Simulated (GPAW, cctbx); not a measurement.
## Reading charge transfer from structure factors

Cu3Pd, Pm-3m (no. 221), a = 3.7292 Å, b = 3.7292 Å, c = 3.7292 Å, α = 90.00°, β = 90.00°, γ = 90.00°.

| atom | mult. | x | y | z |
| --- | --- | --- | --- | --- |
| Pd1 | 1 | 0 | 0 | 0 |
| Cu1 | 3 | 0 | 1/2 | 1/2 |

The structure was built from the Cu3Au structure type, with a starting volume within about 10 % of a database entry's, and then relaxed; it need not be the stable form.

Absolute values of the static structure factors of the conventional cell from DFT (PBE, GPAW) against free spherical atoms, in electrons:

| hkl | d (Å) | free atoms | crystal |
| --- | --- | --- | --- |
| 010 | 3.729 | 15.35 | 15.22 |
| 011 | 2.637 | 14.06 | 13.92 |
| 111 | 2.153 | 101.84 | 101.10 |
| 020 | 1.865 | 95.85 | 95.24 |
| 021 | 1.668 | 11.80 | 11.82 |
| 121 | 1.522 | 11.36 | 11.41 |
| 022 | 1.319 | 79.15 | 79.09 |
| 030 | 1.243 | 10.53 | 10.61 |
| 122 | 1.243 | 10.53 | 10.61 |
| 031 | 1.179 | 10.36 | 10.44 |

**Question.** Which way does charge move, and which reflections show it best?

Project each element's phase sum on the total phase. |F| rises if density moves to atoms that scatter in phase and falls if it moves to atoms that scatter against it; the rule is for low angles, since changes of shape take over beyond. Where all elements are in phase the terms compete, and the compactness of the donor's and the acceptor's density matters too.

| hkl | Pd in phase | Cu in phase | change (e) | (%) |
| --- | --- | --- | --- | --- |
| 010 | +1.0 | -1.0 | -0.12 | -0.8 |
| 011 | +1.0 | -1.0 | -0.14 | -1.0 |
| 111 | +1.0 | +3.0 | -0.74 | -0.7 |
| 020 | +1.0 | +3.0 | -0.61 | -0.6 |
| 021 | +1.0 | -1.0 | +0.02 | +0.2 |
| 121 | +1.0 | -1.0 | +0.05 | +0.4 |
| 022 | +1.0 | +3.0 | -0.06 | -0.1 |
| 030 | +1.0 | -1.0 | +0.08 | +0.8 |

Low-angle reflections that set elements apart and change by more than 0.05 e: 010 and 011. The signs fit a gain of density on Cu and a loss on Pd. The best witness is 011, -1.0 %, where Cu enters with -1.0. The real-space density agrees: Voronoi charges Pd +0.19, Cu -0.07 e. The shortest bond, Pd–Cu, has Δρ = +0.04 e/Å³ at its midpoint.

Run times and hardware (Cu3Pd), on shared hosts:

| program | run | level | atoms | k-mesh | cutoff | hardware | wall time |
| --- | --- | --- | --- | --- | --- | --- | --- |
| GPAW | relaxation | PBE | 4 | 5×5×5 | 570 eV | 4 MPI ranks of Arm Neoverse N1 | 31 s |
| GPAW | SCF and density | PBE | 4 | 6×6×6 | 450 eV | 4 MPI ranks of Arm Neoverse N1 | 14 s |
| cctbx | structure factors | – | – | – | – | 1 thread of Arm Neoverse N1 | 0.4 s |

Each time is that of one step. Some steps read the files of earlier runs, which need not all be listed here.
